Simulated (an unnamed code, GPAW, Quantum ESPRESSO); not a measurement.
# Cs3NaMg4F12 (Cs on 75 % of the Na sites, one arrangement): unfolded bands, part 6 of 8

Wanted: the spectral function A(k,E) of Cs3NaMg4F12 (Cs on 75 % of the Na sites, one arrangement) along the parent's path. Spin–orbit coupling is left out of the bands unless a step names it.

unnamed code, Quantum ESPRESSO 7.5 and GPAW 26.7.0; DFT, PBEsol, plane-wave PAW, default files, scalar-relativistic (the session's first sound run).

So far, gap on the k-mesh (eV): step 3 (unfolding onto the small cell, PBEsol) 6.22; step 4 (with LDA) 6.04; step 5 (the same cell in Quantum ESPRESSO) 6.21.

The structure was built from a prototype and need not be the compound's stable phase.

## (7) Quantum ESPRESSO: bands

Level of this step: DFT, PBEsol, plane waves, ultrasoft GBRV pseudopotentials, scalar-relativistic (Quantum ESPRESSO).

The bands are solved at chosen points on the fixed potential, and their plane-wave coefficients give each state's weight in the small cell's zone.

The input, bands.in:

```
&control
  calculation = 'bands'
  prefix = 'pes'
  outdir = './tmp'
  pseudo_dir = './pp'
  verbosity = 'high'
/
&system
  ibrav = 0
  nat = 20
  ntyp = 4
  ecutwfc = 40.0
  ecutrho = 200.0
  occupations = 'smearing'
  nbnd = 96
  smearing = 'fd'
  degauss = 0.00147
/
&electrons
  conv_thr = 1.2e-07
  mixing_beta = 0.5
  electron_maxstep = 120
  diago_full_acc = .true.
/
ATOMIC_SPECIES
Mg 24.3050 mg_pbesol_v1.4.uspp.F.UPF
Cs 132.9055 cs_pbesol_v1.uspp.F.UPF
Na 22.9898 na_pbesol_v1.5.uspp.F.UPF
F 18.9984 f_pbesol_v1.4.uspp.F.UPF
CELL_PARAMETERS angstrom
 4.214623500 -4.214623500 -4.214623500
 -4.214623500 4.214623500 -4.214623500
 4.214623500 4.214623500 4.214623500
ATOMIC_POSITIONS crystal
Mg 0.500000000 0.500000000 0.500000000
Mg 0.000000000 0.000000000 0.500000000
Mg 0.000000000 0.500000000 0.000000000
Mg 0.500000000 0.000000000 0.000000000
Cs 0.500000000 0.500000000 -0.000000000
Cs -0.000000000 -0.000000000 -0.000000000
Cs -0.000000000 0.500000000 0.500000000
Na 0.500000000 -0.000000000 0.500000000
F 0.255024996 0.510049992 0.255024996
F 0.744975004 0.000000000 0.255024996
F 0.744975004 0.489950008 0.744975004
F 0.255024996 0.000000000 0.744975004
F 0.500000000 0.244975004 0.255024996
F 0.010049992 0.755024996 0.255024996
F -0.010049992 0.244975004 0.744975004
F 0.500000000 0.755024996 0.744975004
F 0.744975004 0.755024996 0.500000000
F 0.255024996 0.244975004 0.500000000
F 0.255024996 0.755024996 0.010049992
F 0.744975004 0.244975004 -0.010049992
K_POINTS crystal
40
 0.00000000 0.00000000 0.00000000 1
 -0.08333333 0.08333333 0.08333333 1
 -0.16666667 0.16666667 0.16666667 1
 -0.25000000 0.25000000 0.25000000 1
 -0.33333333 0.33333333 0.33333333 1
 -0.41666667 0.41666667 0.41666667 1
 ! [... 32 more points ...]
 -0.16666667 -0.16666667 0.16666667 1
 -0.08333333 -0.08333333 0.08333333 1
```

Launch:

```console
$ OMP_NUM_THREADS=1 mpirun -n 4 pw.x -nk 4 -in bands.in > bands.out
```

Log:

```text
[banner, memory and clock lines left out]
Program PWSCF v.7.5 starts

          URL

     Atomic positions and unit cell read from directory:
     ./tmp/pes.save/

     Message from routine setup:
     using ibrav=0 with symmetry is DISCOURAGED, use correct ibrav instead

     G-vector sticks info

     bravais-lattice index     =            0
     lattice parameter (alat)  =      13.7949  a.u.
     unit-cell volume          =    2020.8447 (a.u.)^3
     number of atoms/cell      =           20
     number of atomic types    =            4
     number of electrons       =       160.00
     number of Kohn-Sham states=           96
     kinetic-energy cutoff     =      40.0000  Ry
     charge density cutoff     =     200.0000  Ry
     Exchange-correlation= SLA  PW   PSX  PSC
                           (   1   4  10   8   0   0   0)

     celldm(1)=  13.794891  celldm(2)=   0.000000  celldm(3)=   0.000000
     celldm(4)=   0.000000  celldm(5)=   0.000000  celldm(6)=   0.000000

     crystal axes: (cart. coord. in units of alat)
               a(1) = (   0.577350  -0.577350  -0.577350 )
               a(2) = (  -0.577350   0.577350  -0.577350 )
               a(3) = (   0.577350   0.577350   0.577350 )

     reciprocal axes: (cart. coord. in units 2 pi/alat)
               b(1) = (  0.866025  0.000000 -0.866025 )
               b(2) = (  0.000000  0.866025 -0.866025 )
               b(3) = (  0.866025  0.866025  0.000000 )

     PseudoPot. # 1 for Mg read from file:
     ./pp/mg_pbesol_v1.4.uspp.F.UPF
     Pseudo is Ultrasoft, Zval = 10.0
     Generated by new atomic code, or converted to UPF format
     Using radial grid of  821 points,  7 beta functions with:
                l(1) =   0
                l(2) =   0
                l(3) =   0
                l(4) =   1
                l(5) =   1
                l(6) =   2
                l(7) =   2
     Q(r) pseudized with  8 coefficients,  rinner =    1.200   1.200   1.200
                                                       1.200   1.200

     PseudoPot. # 2 for Cs read from file:
     ./pp/cs_pbesol_v1.uspp.F.UPF
     Pseudo is Ultrasoft + core correction, Zval =  9.0
     Generated by new atomic code, or converted to UPF format
     Using radial grid of  905 points,  6 beta functions with:
                l(1) =   0
                l(2) =   0
                l(3) =   1
                l(4) =   1
                l(5) =   2
                l(6) =   2
     Q(r) pseudized with  6 coefficients,  rinner =    1.500   1.500   1.500
                                                       1.500   1.500

     PseudoPot. # 3 for Na read from file:
     ./pp/na_pbesol_v1.5.uspp.F.UPF
     Pseudo is Ultrasoft, Zval =  9.0
     Generated by new atomic code, or converted to UPF format
     Using radial grid of  819 points,  5 beta functions with:
                l(1) =   0
                l(2) =   0
                l(3) =   1
                l(4) =   1
                l(5) =   2
     Q(r) pseudized with  8 coefficients,  rinner =    1.250   1.250   1.250
                                                       1.250   1.250

     PseudoPot. # 4 for F  read from file:
     ./pp/f_pbesol_v1.4.uspp.F.UPF
     Pseudo is Ultrasoft, Zval =  7.0
     Generated by new atomic code, or converted to UPF format
     Using radial grid of  799 points,  4 beta functions with:
                l(1) =   0
                l(2) =   0
                l(3) =   1
                l(4) =   1
     Q(r) pseudized with  8 coefficients,  rinner =    0.950   0.950   0.950

     atomic species   valence    mass     pseudopotential
     Mg               10.00    24.30500     Mg( 1.00)
     Cs                9.00   132.90550     Cs( 1.00)
     Na                9.00    22.98980     Na( 1.00)
     F                 7.00    18.99840     F ( 1.00)

     48 Sym. Ops., with inversion, found (32 have fractional translation)

                                    s                        frac. trans.

      isym =  1     identity

 cryst.   s( 1) = (     1          0          0      )
                  (     0          1          0      )
                  (     0          0          1      )

 cart.    s( 1) = (  1.0000000  0.0000000 -0.0000000 )
                  ( -0.0000000  1.0000000  0.0000000 )
                  ( -0.0000000 -0.0000000  1.0000000 )

      isym =  2     180 deg rotation - cart. axis [0,0,1]

 cryst.   s( 2) = (     0          1          0      )
                  (     1          0          0      )
                  (    -1         -1         -1      )

 cart.    s( 2) = ( -1.0000000  0.0000000 -0.0000000 )
                  (  0.0000000 -1.0000000  0.0000000 )
                  (  0.0000000  0.0000000  1.0000000 )

      isym =  3     180 deg rotation - cart. axis [0,1,0]

 cryst.   s( 3) = (    -1         -1         -1      )
                  (     0          0          1      )
                  (     0          1          0      )

 cart.    s( 3) = ( -1.0000000 -0.0000000  0.0000000 )
                  (  0.0000000  1.0000000 -0.0000000 )
                  (  0.0000000  0.0000000 -1.0000000 )

      isym =  4     180 deg rotation - cart. axis [1,0,0]

 cryst.   s( 4) = (     0          0          1      )
                  (    -1         -1         -1      )
                  (     1          0          0      )

 cart.    s( 4) = (  1.0000000  0.0000000  0.0000000 )
                  ( -0.0000000 -1.0000000 -0.0000000 )
                  ( -0.0000000  0.0000000 -1.0000000 )

      isym =  5     180 deg rotation - cart. axis [1,1,0]

 cryst.   s( 5) = (    -1          0          0      )    f =(  0.5000000 )
                  (     0         -1          0      )       (  0.5000000 )
                  (     1          1          1      )       (  0.0000000 )

 cart.    s( 5) = ( -0.0000000  1.0000000  0.0000000 )    f =(  0.0000000 )
                  (  1.0000000 -0.0000000 -0.0000000 )       (  0.0000000 )
                  ( -0.0000000 -0.0000000 -1.0000000 )       ( -0.5773503 )

      isym =  6     180 deg rotation - cart. axis [1,-1,0]

 cryst.   s( 6) = (     0         -1          0      )    f =(  0.5000000 )
                  (    -1          0          0      )       (  0.5000000 )
                  (     0          0         -1      )       (  0.0000000 )

 cart.    s( 6) = ( -0.0000000 -1.0000000  0.0000000 )    f =(  0.0000000 )
                  ( -1.0000000  0.0000000 -0.0000000 )       (  0.0000000 )
                  (  0.0000000  0.0000000 -1.0000000 )       ( -0.5773503 )

      isym =  7      90 deg rotation - cart. axis [0,0,-1]

 cryst.   s( 7) = (     0          0         -1      )    f =(  0.5000000 )
                  (     1          1          1      )       (  0.5000000 )
[...]
14        F      tau(  14) = (  0.0100500  0.7550250  0.2550250  )
        15        F      tau(  15) = ( -0.0100500  0.2449750  0.7449750  )
        16        F      tau(  16) = (  0.5000000  0.7550250  0.7449750  )
        17        F      tau(  17) = (  0.7449750  0.7550250  0.5000000  )
        18        F      tau(  18) = (  0.2550250  0.2449750  0.5000000  )
        19        F      tau(  19) = (  0.2550250  0.7550250  0.0100500  )
        20        F      tau(  20) = (  0.7449750  0.2449750 -0.0100500  )

     number of k points=    40  Fermi-Dirac smearing, width (Ry)=  0.0015
                       cart. coord. in units 2pi/alat
        k(    1) = (   0.0000000   0.0000000   0.0000000), wk =   0.0500000
        k(    2) = (  -0.0000000   0.1443376  -0.0000000), wk =   0.0500000
        k(    3) = (   0.0000000   0.2886751   0.0000000), wk =   0.0500000
        k(    4) = (   0.0000000   0.4330127   0.0000000), wk =   0.0500000
        k(    5) = (  -0.0000000   0.5773503  -0.0000000), wk =   0.0500000
        k(    6) = (  -0.0000000   0.7216878  -0.0000000), wk =   0.0500000
        k(    7) = (   0.0000000   0.8660254   0.0000000), wk =   0.0500000
        k(    8) = (  -0.7216878   0.0000000  -0.0000000), wk =   0.0500000
        k(    9) = (  -0.5773503   0.0000000  -0.0000000), wk =   0.0500000
        k(   10) = (  -0.4330127   0.0000000   0.0000000), wk =   0.0500000
        k(   11) = (  -0.2886751  -0.0000000   0.0000000), wk =   0.0500000
        k(   12) = (  -0.1443376   0.0000000  -0.0000000), wk =   0.0500000
        k(   13) = (  -0.1082532  -0.1082532  -0.0000000), wk =   0.0500000
        k(   14) = (  -0.2165064  -0.2165064  -0.0000000), wk =   0.0500000
        k(   15) = (  -0.3247595  -0.3247595  -0.0000000), wk =   0.0500000
        k(   16) = (   0.4330127   0.4330127   0.0000000), wk =   0.0500000
[...]
cryst. coord.
[...]
k(   33) = (  -0.5000000   0.1250000  -0.1250000), wk =   0.0500000
        k(   34) = (  -0.5000000   0.2500000  -0.2500000), wk =   0.0500000
        k(   35) = (  -0.5000000   0.3750000  -0.3750000), wk =   0.0500000
        k(   36) = (  -0.4166667  -0.4166667   0.4166667), wk =   0.0500000
        k(   37) = (  -0.3333333  -0.3333333   0.3333333), wk =   0.0500000
        k(   38) = (  -0.2500000  -0.2500000   0.2500000), wk =   0.0500000
        k(   39) = (  -0.1666667  -0.1666667   0.1666667), wk =   0.0500000
        k(   40) = (  -0.0833333  -0.0833333   0.0833333), wk =   0.0500000

     Dense  grid:    96195 G-vectors     FFT dimensions: (  64,  64,  64)

     Smooth grid:    69145 G-vectors     FFT dimensions: (  60,  60,  60)

     Check: negative core charge=   -0.000001

     The potential is recalculated from file :
     ./tmp/pes.save/charge-density

     Starting wfcs are  112 randomized atomic wfcs

     Band Structure Calculation
     Davidson diagonalization with overlap

     Computing kpt #:     1  of    10 on this pool

     Computing kpt #:     2  of    10 on this pool

     Computing kpt #:     3  of    10 on this pool

     Computing kpt #:     4  of    10 on this pool

     Computing kpt #:     5  of    10 on this pool

     Computing kpt #:     6  of    10 on this pool
     c_bands:  1 eigenvalues not converged

     Computing kpt #:     7  of    10 on this pool

     Computing kpt #:     8  of    10 on this pool
     c_bands:  1 eigenvalues not converged

     Computing kpt #:     9  of    10 on this pool

     Computing kpt #:    10  of    10 on this pool

     ethr =  7.50E-11,  avg # of iterations = 81.6

     End of band structure calculation

          k = 0.0000 0.0000 0.0000 (  8589 PWs)   bands (ev):

   -68.8157 -68.8157 -68.8157 -68.8157 -45.6840 -35.7833 -35.7833 -35.7833
   -35.7817 -35.7817 -35.7817 -35.7805 -35.7805 -35.7641 -35.7641 -35.7641
   -35.7621 -17.7584 -17.7584 -17.7584 -17.2835 -16.8465 -16.8465 -16.8465
   -16.8310 -16.8310 -16.8310 -16.7971 -16.7971 -16.7971 -16.6829 -16.6829
   -14.2188 -14.2188 -14.1279  -1.8245  -1.8245  -1.8245  -1.6959  -1.6959
    -1.6959  -1.0427  -1.0427  -1.0427  -0.3073  -0.3073  -0.3073   0.6025
     0.6378   0.7155   0.7155   0.7155   0.8556   0.8556   0.8880   0.8880
     1.4230   1.4230   1.4230   1.5750   1.5750   1.5750   1.6348   1.6348
     1.6348   1.8988   1.8988   1.8988   1.9193   1.9193   1.9193   2.4018
     2.4309   2.4309   2.4387   2.4387   2.4387   2.5576   2.5576   2.5576
     8.7946  11.4083  11.4083  11.8159  11.8159  11.8159  12.1376  13.5415
    13.5415  13.5415  13.9439  13.9439  13.9439  14.0196  14.2815  14.2815

          k =-0.0000 0.1443-0.0000 (  8628 PWs)   bands (ev):

   -68.8157 -68.8157 -68.8157 -68.8157 -45.6840 -35.7833 -35.7832 -35.7832
   -35.7818 -35.7816 -35.7816 -35.7807 -35.7805 -35.7641 -35.7640 -35.7640
   -35.7622 -17.7587 -17.7585 -17.7585 -17.2713 -16.8797 -16.8797 -16.8439
   -16.8340 -16.8182 -16.8182 -16.8007 -16.7787 -16.7787 -16.6890 -16.6825
[...]
k = 0.0000 0.2887 0.0000 (  8600 PWs)   bands (ev):

[...]
k = 0.0000 0.4330 0.0000 (  8620 PWs)   bands (ev):

[...]
k =-0.0000 0.5774-0.0000 (  8604 PWs)   bands (ev):

[...]
k =-0.0000 0.7217-0.0000 (  8648 PWs)   bands (ev):

[...]
k = 0.0000 0.8660 0.0000 (  8680 PWs)   bands (ev):

[...]
k =-0.7217 0.0000-0.0000 (  8648 PWs)   bands (ev):

[...]
k =-0.5774 0.0000-0.0000 (  8604 PWs)   bands (ev):

[...]
k =-0.4330 0.0000 0.0000 (  8620 PWs)   bands (ev):

[...]
k =-0.2887-0.0000 0.0000 (  8600 PWs)   bands (ev):

[...]
k =-0.1443 0.0000-0.0000 (  8628 PWs)   bands (ev):

[...]
k =-0.1083-0.1083-0.0000 (  8615 PWs)   bands (ev):

[...]
k =-0.2165-0.2165-0.0000 (  8605 PWs)   bands (ev):

[...]
k =-0.3248-0.3248-0.0000 (  8628 PWs)   bands (ev):

[...]
k = 0.4330 0.4330 0.0000 (  8646 PWs)   bands (ev):

[...]
k = 0.3248 0.3248 0.0000 (  8628 PWs)   bands (ev):

[...]
k = 0.2165 0.2165 0.0000 (  8605 PWs)   bands (ev):

[...]
k = 0.1083 0.1083 0.0000 (  8615 PWs)   bands (ev):

[...]
k = 0.0866 0.0866 0.0866 (  8607 PWs)   bands (ev):

[...]
1.4170   1.4170   1.4282   1.5861   1.6065   1.6168   1.6168   1.6603
     1.6603   1.8903   1.8903   1.9275   1.9297   1.9297   1.9311   2.3593
     2.3899   2.3899   2.4237   2.4237   2.4524   2.4679   2.5554   2.5554
     8.9282  11.4847  11.4847  11.7428  11.8304  11.8304  12.0992  13.3251
    13.3251  13.4942  13.8504  13.8504  13.9254  14.0970  14.2133  14.3224

          k = 0.1732 0.1732 0.1732 (  8607 PWs)   bands (ev):

   -68.8157 -68.8157 -68.8157 -68.8157 -45.6840 -35.7831 -35.7831 -35.7831
   -35.7817 -35.7817 -35.7817 -35.7808 -35.7808 -35.7640 -35.7640 -35.7640
   -35.7624 -17.7598 -17.7585 -17.7585 -17.2324 -16.9203 -16.9127 -16.9127
[... further rows ...]
```

A(k,E), total over k along the path and E. Zero: valence-band maximum.

Ten even steps from '_' (0.0 eV⁻¹) to '@' (6.6 eV⁻¹), each cell a mean:
```
____..________________..______..____________________________
__..____________________......______________________________
..________________________..________________________________
____________________________________________________________
____________________________________________________________
____________________________________________________________
____________________________________________________________
____________________________________________________________
____________________________________________________________
____________________________________________________________
____________________________________________________________
____________________________________________________________
::..____________..____....::....____......________..........
++**++==++++++++++++++++++++++++**##@@@@@@@@%%**++##@@%%++++
####%%%%##************##########++====++++====++##**++++****
......::::============::......--++**==::::==++==--::--======
++++++**++------------==++++++--..__________..::++::____..--
________..::::....::::..______::..____________::::________..
______________......____________..::..____..::________..::::
....::------::::::::::........::......::::....::--::::....::
====--......::::::::----======----==--....----::......----::
____________________________________::====::______::==::____
```
Columns: k along the path (Å⁻¹) from 0 to 5.64 (not evenly spaced); rows upwards: E (eV) from -5.05 to 7.35.

Peaks of A(k,E) at the labelled points: for each region the eleven nearest the zero at most, each over 6 % of that point's highest, and the highest may be left out; weight and spread sum the levels within three half widths or 0.3 eV, so near peaks share levels. Peaks of the spectral function:

| point | weight on | E (eV) | A (1/eV) | weight near the peak | rms spread of levels (eV) |
| --- | --- | --- | --- | --- | --- |
| Γ | total | -4.27 | 6.253 | 1.948 | 0.001 |
| Γ | total | -3.63 | 1.448 | 0.399 | 0 |
| Γ | total | -1.87 | 8.329 | 2.627 | 0.018 |
| Γ | total | -0.67 | 11.74 | 3.682 | 0.022 |
| Γ | total | -0.01 | 7.716 | 2.372 | 0.016 |
| Γ | total | 6.21 | 2.836 | 0.895 | 0 |
| X | total | -4.67 | 0.732 | 0.195 | 0 |
| X | total | -3.87 | 3.988 | 1.992 | 0.09 |
| X | total | -3.73 | 4.011 | 1.994 | 0.09 |
| X | total | -2.07 | 7.16 | 2.982 | 0.066 |
| X | total | -1.35 | 1.957 | 0.997 | 0.111 |
| X | total | -1.13 | 3.511 | 2.349 | 0.171 |
| X | total | -0.89 | 5.735 | 3.35 | 0.186 |
| X | total | -0.59 | 7.648 | 3.977 | 0.158 |
| M | total | -4.39 | 3.698 | 1.351 | 0.056 |
| M | total | -3.61 | 2.914 | 0.867 | 0 |
| M | total | -2.89 | 3.332 | 0.997 | 0 |
| M | total | -1.93 | 3.129 | 2.124 | 0.117 |
| M | total | -1.71 | 4.847 | 2.124 | 0.117 |
| M | total | -0.97 | 7.026 | 3.754 | 0.163 |
| M | total | -0.69 | 3.602 | 1.773 | 0.131 |
| M | total | -0.15 | 6.721 | 2.209 | 0.04 |
| R | total | -4.67 | 7.728 | 2.415 | 0 |
| R | total | -3.57 | 3.258 | 0.996 | 0.004 |
| R | total | -1.09 | 7.317 | 2.953 | 0.083 |
| R | total | -0.15 | 12.17 | 4.716 | 0.054 |

Edge weights, by row:

| state (among the solved points) | E (eV) | k1 | k2 | k3 | weight |
| --- | --- | --- | --- | --- | --- |
| valence top | 0 | 0.25 | 0.25 | 0 | 0.495 |
| valence top | 0 | 0.75 | 0.75 | 0 | 0.495 |
| conduction bottom | 6.215 | 0 | 0 | 0 | 0.895 |
| conduction bottom | 6.215 | 0.5 | 0.5 | 0 | 0.035 |
| conduction bottom | 6.215 | 0 | 0.5 | 0.5 | 0.035 |
| conduction bottom | 6.215 | 0.5 | 0 | 0.5 | 0.035 |

Levels are drawn here with a half width of 0.1 eV, so heights of A(k,E) don't compare between steps with other widths.

(Continued in part 7 of 8.)

[Logs are printed without paths, hosts, clocks, repeated set-up lines and the standing remarks that a program may print on its own settings, such as how far it seeks lower states.]

[Hosts, paths, dates, database ids (printed as entryN), source tags and the programs' standing remarks are cut or masked in the printed files.]

[Maps of the electrostatic potential energy from the unnamed code leave out the sawtooth potential of an applied field or a dipole correction, so their vacuum need not be flat; work functions include it.]
